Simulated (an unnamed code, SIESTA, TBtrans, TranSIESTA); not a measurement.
# Green-function transport: Au(111) with the stacking steps - - - -

Which level of theory is enough for the transmission of Au(111) with the stacking steps - - - -? The current runs along the third cell vector; the first and last atoms are layers of the leads.

Method: PBE, numerical atomic orbitals (DZP), PseudoDojo norm-conserving files converted to PSML; other levels are named step by step, in the first sound run; inputs show where later runs differ, in SIESTA 5.4.2, TranSIESTA 5.4.2, TBtrans 5.4.2 and the unnamed code.

## (1) Starting point

The cell holds 17 atoms: 17 Au. Its edges and angles: a = 2.949 Å, b = 2.949 Å, c = 40.928 Å, α = 90.0°, β = 90.0°, γ = 60.0°. Regions: left electrode layer, 3 atoms (3 Au); scattering region, 11 atoms (11 Au); right electrode layer, 3 atoms (3 Au). The structure's axis is c.

Coordinates:

```
Au
1.0
     2.94864    0.00000    0.00000
     1.47432    2.55359    0.00000
     0.00000    0.00000   40.92836
Au
17
Direct
  0.00000 0.00000 0.02941
  0.33333 0.33333 0.08824
  0.66667 0.66667 0.14706
  0.00000 0.00000 0.20588
  0.33333 0.33333 0.26471
  0.66667 0.66667 0.32353
  0.33333 0.33333 0.38235
  0.00000 0.00000 0.44118
  0.66667 0.66667 0.50000
  0.33333 0.33333 0.55882
  0.66667 0.66667 0.61765
  0.00000 0.00000 0.67647
  0.33333 0.33333 0.73529
  0.66667 0.66667 0.79412
  0.00000 0.00000 0.85294
  0.33333 0.33333 0.91176
  0.66667 0.66667 0.97059
```

## (2) The electrode

The half-infinite leads enter through self-energies, which come from the Hamiltonian of one bulk principal layer. This run also gives the lead's Fermi level, to which the junction is matched.

Contents of ELEC.fdf:

```
SystemLabel ELEC
NumberOfAtoms 3
NumberOfSpecies 1
%block ChemicalSpeciesLabel
  1 79 Au
%endblock ChemicalSpeciesLabel
LatticeConstant 1.0 Ang
%block LatticeVectors
  2.948635 0.000000 0.000000
  1.474318 2.553593 0.000000
  0.000000 0.000000 7.222652
%endblock LatticeVectors
AtomicCoordinatesFormat Ang
%block AtomicCoordinatesAndAtomicSpecies
  0.000000 0.000000 1.203775 1
  1.474318 0.851198 3.611326 1
  2.948635 1.702395 6.018877 1
%endblock AtomicCoordinatesAndAtomicSpecies
XC.Functional GGA
XC.Authors PBE
PAO.BasisSize DZP
PAO.EnergyShift 0.01 Ry
PAO.SplitNorm 0.15
Mesh.Cutoff 300 Ry
ElectronicTemperature 300 K
Spin non-polarized
MaxSCFIterations 200
SCF.MustConverge true
SCF.DM.Tolerance 0.0001
SCF.H.Tolerance 0.001 eV
SCF.Mixer.Method Pulay
SCF.Mixer.Weight 0.05
SCF.Mixer.History 10
WriteMullikenPop 1
%block kgrid.MonkhorstPack
  10 0 0 0.0
  0 10 0 0.0
  0 0 14 0.0
%endblock kgrid.MonkhorstPack
Diag.ParallelOverK true
TS.HS.Save true
TS.DE.Save true
```

Launch:

```
OMP_NUM_THREADS=1 mpirun -n 4 siesta ELEC.fdf > dzp.lead.out
```

Log:

```text
[set-up: chosen lines alone; mixer, timer, moment and ruler lines and repeats of a warning are left out throughout]
                           *  WELCOME TO SIESTA  *
reinit: Reading from file ELEC.fdf
reinit: System Label: ELEC
Semicore shell(s) with  8 electrons included in the valence for Au
%block PAO.Basis                 # Define Basis set
# WARNING: This information might be incomplete!
Au                    5                    # Species label, number of l-shells
 n=5   0   1                         # n, l, Nzeta
   2.437
   1.000
 n=6   0   2                         # n, l, Nzeta
   6.130      4.444
   1.000      1.000
 n=5   1   1                         # n, l, Nzeta
   2.867
   1.000
 n=6   1   1                         # n, l, Nzeta
   6.130
   1.000
 n=5   2   2                         # n, l, Nzeta
   4.668      3.122
   1.000      1.000
%endblock PAO.Basis
siesta: System type = bulk
initatomlists: Number of atoms, orbitals, and projectors:      3    57    75
redata: Spin configuration                          = none
redata: Mesh Cutoff                                 =   300.0000 Ry
redata: Max. number of SCF Iter                     =      200
Total number of electrons:    57.000000
siesta: k-grid: Number of k-points = 760
Attempting to read DM from file... Failed...
InitMesh: MESH = 30 x 30 x 80 = 72000
InitMesh: Mesh cutoff (required, used) =   300.000   339.069 Ry
[...]
iscf     Eharris(eV)        E_KS(eV)     FreeEng(eV)     dDmax    Ef(eV) dHmax(eV)
   scf:    1   -12069.544115   -12084.332703   -12084.337711  1.795386  0.643170 12.004225
   scf:    2   -12088.711014   -12086.561812   -12086.566583  0.102107  0.366677 10.622071
   scf:    3   -12097.850610   -12094.424525   -12094.426388  0.656159 -1.478472  0.139268
   scf:    4   -12094.395032   -12094.412785   -12094.414698  0.021450 -1.556364  0.293186
   scf:    5   -12094.431413   -12094.425797   -12094.427629  0.021847 -1.604208  0.020069
   scf:    6   -12094.425604   -12094.425710   -12094.427544  0.001255 -1.597349  0.022590
   scf:    7   -12094.425961   -12094.425860   -12094.427696  0.001782 -1.590698  0.007348
   scf:    8   -12094.425863   -12094.425864   -12094.427700  0.000583 -1.592410  0.002898
mix: Pulay -- inversion failed, > SVD [rank/size] 3 / 7
   scf:    9   -12094.425865   -12094.425864   -12094.427700  0.000133 -1.591821  0.000495
   scf:   10   -12094.425864   -12094.425864   -12094.427700  0.000023 -1.591830  0.000147
SCF Convergence by DM+H criterion
max |DM_out - DM_in|         :     0.0000232210
max |H_out - H_in|      (eV) :     0.0001470454
SCF cycle converged after 10 iterations
[...]
siesta: E_KS(eV) =           -12094.4259
[...]
Max    0.007498    constrained
[...]
siesta: Final energy (eV):
siesta:  Band Struct. =   -1877.686490
siesta:       Kinetic =    3465.733465
siesta:       Hartree =    2219.929971
siesta:         Edftu =       0.000000
siesta:       Eso     =       0.000000
siesta:    Ext. field =       0.000000
siesta:         Exch. =   -2001.146142
siesta:         Corr. =    -123.742734
siesta:     Bulk bias =       0.000000
siesta:   Exch.-corr. =   -2124.888877
siesta:  Ion-electron =   -8258.582469
siesta:       Ion-ion =   -7396.617955
siesta:       Ekinion =       0.000000
siesta: D3 dispersion =       0.000000
siesta:         Total =  -12094.425864
siesta:         Fermi =      -1.591830
[...]
WARNING: BASIS_ENTHALPY and BASIS_HARRIS_ENTHALPY files are deprecated. They will be removed in future releases.
[...]
Mulliken Atomic Populations:
Atom #   charge [q] valence [e]  Species
     1    -0.000016   19.000016  Au
     2     0.000031   18.999969  Au
     3    -0.000015   19.000015  Au
--------------------
 Total     0.000000
[...]
Job completed
Job completed
```

It took 13 s on 4 MPI ranks of Intel Xeon Platinum 8259CL at 2.50GHz (Skylake/Cascade Lake), shared host; peak memory 0.67 GiB.

This step gave:

```yaml
free_energy: -12094.4277 eV
fermi_energy: -1.592 eV
orbitals: 57
largest_coupling_past_the_next_principal_layer: 0 eV
```

SIESTA lists orbital radii in bohr. The longest on the lead's atoms, 6.13 bohr, is 3.24 Å, so two such orbitals overlap up to 6.49 Å; the nearest atoms of layers two apart are 9.78 Å apart. The projectors of the pseudopotentials let the Hamiltonian reach a little farther than the overlap.

A principal layer may touch only the next one. The stored Hamiltonian has no element past the next layer.

## (3) The junction at zero bias, case PBE, DZP

This step: PBE, numerical atomic orbitals (DZP), PseudoDojo norm-conserving files converted to PSML; open system by non-equilibrium Green functions (TranSIESTA 5.4.2).

The scattering region is made self-consistent with the leads attached; the density comes from a contour in the complex plane, and the charge is free to flow in or out.

Contents of DEV.fdf:

```
SystemLabel DEV
NumberOfAtoms 17
NumberOfSpecies 1
%block ChemicalSpeciesLabel
  1 79 Au
%endblock ChemicalSpeciesLabel
LatticeConstant 1.0 Ang
%block LatticeVectors
  2.948635 0.000000 0.000000
  1.474318 2.553593 0.000000
  0.000000 0.000000 40.928361
%endblock LatticeVectors
AtomicCoordinatesFormat Ang
%block AtomicCoordinatesAndAtomicSpecies
  0.000000 0.000000 1.203775 1
  1.474318 0.851198 3.611326 1
  2.948635 1.702395 6.018877 1
  0.000000 0.000000 8.426427 1
  1.474318 0.851198 10.833978 1
  2.948635 1.702395 13.241528 1
  1.474318 0.851198 15.649079 1
  0.000000 0.000000 18.056630 1
  2.948635 1.702395 20.464180 1
  1.474318 0.851198 22.871731 1
  2.948635 1.702395 25.279282 1
  0.000000 0.000000 27.686832 1
  1.474318 0.851198 30.094383 1
  2.948635 1.702395 32.501933 1
  0.000000 0.000000 34.909484 1
  1.474318 0.851198 37.317035 1
  2.948635 1.702395 39.724585 1
%endblock AtomicCoordinatesAndAtomicSpecies
XC.Functional GGA
XC.Authors PBE
PAO.BasisSize DZP
PAO.EnergyShift 0.01 Ry
PAO.SplitNorm 0.15
Mesh.Cutoff 300 Ry
ElectronicTemperature 300 K
Spin non-polarized
MaxSCFIterations 200
SCF.MustConverge true
SCF.DM.Tolerance 0.002
SCF.H.Tolerance 0.03 eV
TS.SCF.DM.Tolerance 0.0001
TS.SCF.H.Tolerance 2.205e-04 Ry
SCF.Mixer.Method Pulay
SCF.Mixer.Weight 0.05
SCF.Mixer.History 10
WriteMullikenPop 1
%block kgrid.MonkhorstPack
  10 0 0 0.0
  0 10 0 0.0
  0 0 2 0.0
%endblock kgrid.MonkhorstPack
%block TS.Elecs
  Left
  Right
%endblock TS.Elecs
%block TS.Elec.Left
  HS ELEC.TSHS
  DM-init bulk
  chemical-potential Left
  semi-inf-direction -A3
  electrode-position 1
  bulk true
  Eta 0.0001 eV
  Out-of-core true
  tbt.Out-of-core false
%endblock TS.Elec.Left
%block TS.Elec.Right
  HS ELEC.TSHS
  DM-init bulk
  chemical-potential Right
  semi-inf-direction +A3
  electrode-position end -1
  bulk true
  Eta 0.0001 eV
  Out-of-core true
  tbt.Out-of-core false
%endblock TS.Elec.Right
%block TS.ChemPots
  Left
  Right
%endblock TS.ChemPots
%block TS.ChemPot.Left
  mu V/2
  contour.eq
    begin
      C-Left
      T-Left
    end
%endblock TS.ChemPot.Left
%block TS.Contour.C-Left
  part circle
  from -130.0 eV + V/2 to -10 kT + V/2
  points 40
  method g-legendre
%endblock TS.Contour.C-Left
%block TS.Contour.T-Left
  part tail
  from prev to inf
  points 10
  method g-fermi
%endblock TS.Contour.T-Left
%block TS.ChemPot.Right
  mu -V/2
  contour.eq
    begin
      C-Right
      T-Right
    end
%endblock TS.ChemPot.Right
%block TS.Contour.C-Right
  part circle
  from -130.0 eV - V/2 to -10 kT - V/2
  points 40
  method g-legendre
%endblock TS.Contour.C-Right
%block TS.Contour.T-Right
  part tail
  from prev to inf
  points 10
  method g-fermi
%endblock TS.Contour.T-Right
TS.Elecs.Neglect.Principal true
TS.Contours.Eq.Pole 2.5 eV
%block TS.Contours.nEq
  neq
%endblock TS.Contours.nEq
%block TS.Contour.nEq.neq
  part line
  from -|V|/2 - 5 kT to |V|/2 + 5 kT
  delta 0.02 eV
  method mid-rule
%endblock TS.Contour.nEq.neq
Diag.ParallelOverK true
SaveElectrostaticPotential true
DM.UseSaveDM true
SolutionMethod transiesta
TS.Voltage 0 eV
TS.SCF.dQ.Converge false
TS.Contours.nEq.Eta 0.005 eV
```

Launch:

```
OMP_NUM_THREADS=1 mpirun -n 4 siesta DEV.fdf > dzp.scf0.out
```

Log:

```text
[set-up: chosen lines alone; mixer, timer, moment and ruler lines and repeats of a warning are left out throughout]
                           *  WELCOME TO SIESTA  *
reinit: Reading from file DEV.fdf
reinit: System Label: DEV
Semicore shell(s) with  8 electrons included in the valence for Au
# WARNING: This information might be incomplete!
siesta: System type = bulk
initatomlists: Number of atoms, orbitals, and projectors:     17   323   425
redata: Spin configuration                          = none
redata: Mesh Cutoff                                 =   300.0000 Ry
redata: Max. number of SCF Iter                     =      200
Total number of electrons:   323.000000
siesta: k-grid: Number of k-points = 116
Electrode: Left has very few k-points in the semi-infinite direction, at least 20 is recommended.
ts: Voltage                                         =    0.0000 Volts
ts: Electronic temperature                          =  300.000000 K
ts: Solution method                                 =    BTD
ts:           >> Electrodes <<
ts: >> Left
ts:   Semi-infinite direction for electrode         = negative wrt. E3
ts:   Chemical shift                                =    0.000000 eV
ts:   Electronic temperature                        =  300.000000 K
ts:   Bulk H, S in electrode region                 =    T
ts: >> Right
ts:   Semi-infinite direction for electrode         = positive wrt. E3
ts:   Chemical shift                                =    0.000000 eV
ts:   Electronic temperature                        =  300.000000 K
ts:   Bulk H, S in electrode region                 =    T
ts:            >> Residual contour <<
ts:    Number of poles                              =   16
ts:          >> Equilibrium contour <<
 Left principal cell is perfect!
 Right principal cell is perfect!
Attempting to read DM, EDM from TSDE file... Failed...
Attempting to read DM from file... Failed...
transiesta: Initialization run using siesta
InitMesh: MESH = 30 x 30 x 432 = 388800
InitMesh: Mesh cutoff (required, used) =   300.000   307.908 Ry
[...]
iscf     Eharris(eV)        E_KS(eV)     FreeEng(eV)     dDmax    Ef(eV) dHmax(eV)
   scf:    1   -68393.462987   -68477.675496   -68477.705721  1.844499  0.643370 14.913083
   scf:    2   -68429.557997   -68467.394498   -68467.418641  0.174261  0.426151105.466125
   scf:    3   -68440.530561   -68454.632573   -68454.655640  0.020790  0.489955127.738593
   scf:    4   -68492.575318   -68510.705869   -68510.726450  0.387600 -0.945516 43.386657
   scf:    5   -68498.520910   -68512.496175   -68512.510685  0.463932 -2.801917 92.086739
   scf:    6   -68533.670802   -68524.146143   -68524.160680  0.045487 -2.711544 63.103645
   scf:    7   -68537.646539   -68532.326203   -68532.339971  0.075836 -2.767511 32.200724
   scf:    8   -68535.211557   -68533.978866   -68533.992605  0.021936 -2.749211 19.710649
   scf:    9   -68534.780860   -68534.407181   -68534.420989  0.006319 -2.742972 15.203096
   scf:   10   -68532.046464   -68533.352711   -68533.366415  0.013868 -2.749922 24.857127
   scf:   11   -68533.429580   -68534.867792   -68534.882491  0.039945 -2.789210  8.349178
   scf:   12   -68534.098732   -68534.854651   -68534.868660  0.021720 -2.813130  8.352462
   scf:   13   -68535.089017   -68535.047542   -68535.061876  0.011680 -2.849464  0.973779
   scf:   14   -68535.045450   -68535.049768   -68535.064157  0.002282 -2.853875  0.562376
   scf:   15   -68535.050461   -68535.050816   -68535.065156  0.001723 -2.860934  0.117367
   scf:   16   -68535.050933   -68535.050895   -68535.065233  0.000657 -2.864099  0.032149
   scf:   17   -68535.050781   -68535.050878   -68535.065223  0.000844 -2.867516  0.124197
   scf:   18   -68535.050949   -68535.050932   -68535.065268  0.000213 -2.867913  0.013444
SCF Convergence by DM+H criterion
max |DM_out - DM_in|         :     0.0002126901
max |H_out - H_in|      (eV) :     0.0134435528
SCF cycle converged after 18 iterations
[...]
*  WELCOME TO TRANSIESTA  *
[...]
transiesta: Initializing bulk DM in electrodes.
[...]
transiesta: Charge distribution, target =    323.00000
Total charge                  [Q]  :    323.00106
Device                        [D]  :    208.57806
Left                          [E1] :    56.57919
Left                 / device [C1] :     0.42231
Right                         [E2] :    56.57919
Right                / device [C2] :     0.42150
Other                         [O]  :      0.42081
Excess charge                [dQ]  :  1.05790E-03
ts-q:         D        E1        C1        E2        C2         dQ
ts-q:   208.563    56.579     0.423    56.579     0.425 -0.100E-01
[...]
iscf     Eharris(eV)        E_KS(eV)     FreeEng(eV)     dDmax    Ef(eV) dHmax(eV)
ts-scf:    1   -75864.753235   -75864.741109   -75864.741109  0.002920 -2.867913  0.648796
ts-q:   208.664    56.579     0.428    56.579     0.426  0.970E-01
ts-scf:    2   -75864.964592   -75864.940732   -75864.940732  0.011189 -2.867913  4.462699
ts-q:   208.578    56.579     0.423    56.579     0.424  0.391E-02
ts-scf:    3   -75864.402588   -75864.755570   -75864.755570  0.010168 -2.867913  0.103601
ts-q:   208.577    56.579     0.423    56.579     0.423  0.278E-02
ts-scf:    4   -75864.738493   -75864.747903   -75864.747903  0.000681 -2.867913  0.151648
ts-q:   208.577    56.579     0.423    56.579     0.423  0.205E-02
ts-scf:    5   -75864.732717   -75864.740849   -75864.740849  0.000665 -2.867913  0.073121
ts-q:   208.577    56.579     0.423    56.579     0.423  0.147E-02
ts-scf:    6   -75864.734839   -75864.738234   -75864.738234  0.000262 -2.867913  0.022884
ts-q:   208.577    56.579     0.423    56.579     0.423  0.124E-02
ts-scf:    7   -75864.726482   -75864.732504   -75864.732504  0.000185 -2.867913  0.015254
ts-q:   208.577    56.579     0.423    56.579     0.422  0.116E-02
ts-scf:    8   -75864.726185   -75864.729397   -75864.729397  0.000105 -2.867913  0.010606
ts-q:   208.577    56.579     0.423    56.579     0.422  0.933E-03
ts-scf:    9   -75864.720089   -75864.724888   -75864.724888  0.000112 -2.867913  0.007140
ts-q:   208.577    56.579     0.422    56.579     0.422  0.914E-03
ts-scf:   10   -75864.721106   -75864.723009   -75864.723009  0.000086 -2.867913  0.005998
ts-q:   208.577    56.579     0.422    56.579     0.422  0.896E-03
ts-scf:   11   -75864.720897   -75864.721965   -75864.721965  0.000111 -2.867913  0.003258
ts-q:   208.577    56.579     0.422    56.579     0.422  0.914E-03
ts-scf:   12   -75864.721861   -75864.721901   -75864.721901  0.000031 -2.867913  0.002407
SCF Convergence by DM+H criterion
max |DM_out - DM_in|         :     0.0000313436
max |H_out - H_in|      (eV) :     0.0024072069
     Q(TS) - Q(dev)          :     0.0009139662
SCF cycle converged after 12 iterations
[...]
siesta: E_KS(eV) =           -68535.0921
[...]
Max    0.053863    constrained
[...]
Max    0.053863    constrained
[...]
transiesta: Charge distribution, target =    323.00000
Total charge                  [Q]  :    323.00091
Device                        [D]  :    208.57703
Left                          [E1] :    56.57919
Left                 / device [C1] :     0.42246
Right                         [E2] :    56.57919
Right                / device [C2] :     0.42224
Other                         [O]  :      0.42081
Excess charge                [dQ]  :  9.13966E-04
[...]
siesta: Final energy (eV):
siesta:  Band Struct. =  -11052.747494
siesta:       Kinetic =   19639.255858
siesta:       Hartree =   12167.333412
siesta:         Edftu =       0.000000
siesta:       Eso     =       0.000000
siesta:    Ext. field =       0.000000
siesta:         Exch. =  -11339.861621
siesta:         Corr. =    -701.209237
siesta:     Bulk bias =       0.000000
siesta:   Exch.-corr. =  -12041.070858
siesta:  Ion-electron =  -46386.667711
siesta:       Ion-ion =  -41913.942781
siesta:       Ekinion =       0.000000
siesta: D3 dispersion =       0.000000
siesta:         Total =  -68535.092079
ts:         E-dN  =       0.000000
ts:     Band Stru =   -7151.252476
ts:       Kinetic =   12714.224941
ts:      Ion-elec =  -46791.266616
ts:         Total =  -75864.721901
siesta:         Fermi =      -2.867913
siesta: Atomic forces (eV/Ang):
siesta:      1    0.000000    0.000000    0.014230
siesta:      2   -0.000021   -0.000052    0.006469
siesta:      3    0.000021    0.000016    0.018995
siesta:      4    0.000000    0.000000   -0.011932
siesta:      5   -0.000000   -0.000001   -0.053863
siesta:      6   -0.000003   -0.000002    0.013192
siesta:      7   -0.000001   -0.000001    0.037858
siesta:      8    0.000000   -0.000000    0.010146
siesta:      9    0.000001    0.000001   -0.044518
siesta:     10    0.000004    0.000002   -0.013705
siesta:     11    0.000001    0.000001    0.049012
siesta:     12   -0.000000   -0.000000   -0.010539
siesta:     13   -0.000001   -0.000001    0.007188
siesta:     14    0.000001    0.000001    0.029282
siesta:     15   -0.000004   -0.000005   -0.032649
siesta:     16   -0.000034   -0.000044   -0.005269
siesta:     17    0.000001    0.000001   -0.014238
siesta: ----------------------------------------
siesta:    Tot   -0.000036   -0.000083   -0.000342
[...]
WARNING: BASIS_ENTHALPY and BASIS_HARRIS_ENTHALPY files are deprecated. They will be removed in future releases.
[...]
Mulliken Atomic Populations:
Atom #   charge [q] valence [e]  Species
     1    -0.000016   19.000016  Au
     2     0.000005   18.999995  Au
     3    -0.000813   19.000813  Au
     4     0.000373   18.999627  Au
     5     0.006340   18.993660  Au
     6    -0.012284   19.012284  Au
     7     0.006057   18.993943  Au
     8    -0.000102   19.000102  Au
     9     0.005914   18.994086  Au
    10    -0.012121   19.012121  Au
    11     0.006208   18.993792  Au
    12    -0.000176   19.000176  Au
    13    -0.000072   19.000072  Au
    14     0.000486   18.999514  Au
    15    -0.000707   19.000707  Au
    16     0.000010   18.999990  Au
    17    -0.000015   19.000015  Au
--------------------
 Total    -0.000914
[...]
Job completed
Job completed
```

It took 3 min on 4 MPI ranks; peak memory 0.89 GiB.

This step gave:

```yaml
orbitals: 323
excess_charge_of_the_open_region: 9.14e-4 e
```

The open region is not held to a fixed charge; it ends 9.1e-4 electron over neutrality, which is small.

(Continued in part 2 of 4.)

[Logs are printed without paths, hosts, clocks, repeated set-up lines and the standing remarks that a program may print on its own settings, such as how far it seeks lower states.]

[Hosts, paths, dates, database ids (printed as entryN), source tags and the programs' standing remarks are cut or masked in the printed files.]

[The hand estimate by Mott's formula is printed only where it lies within 25 % of the full integral.]
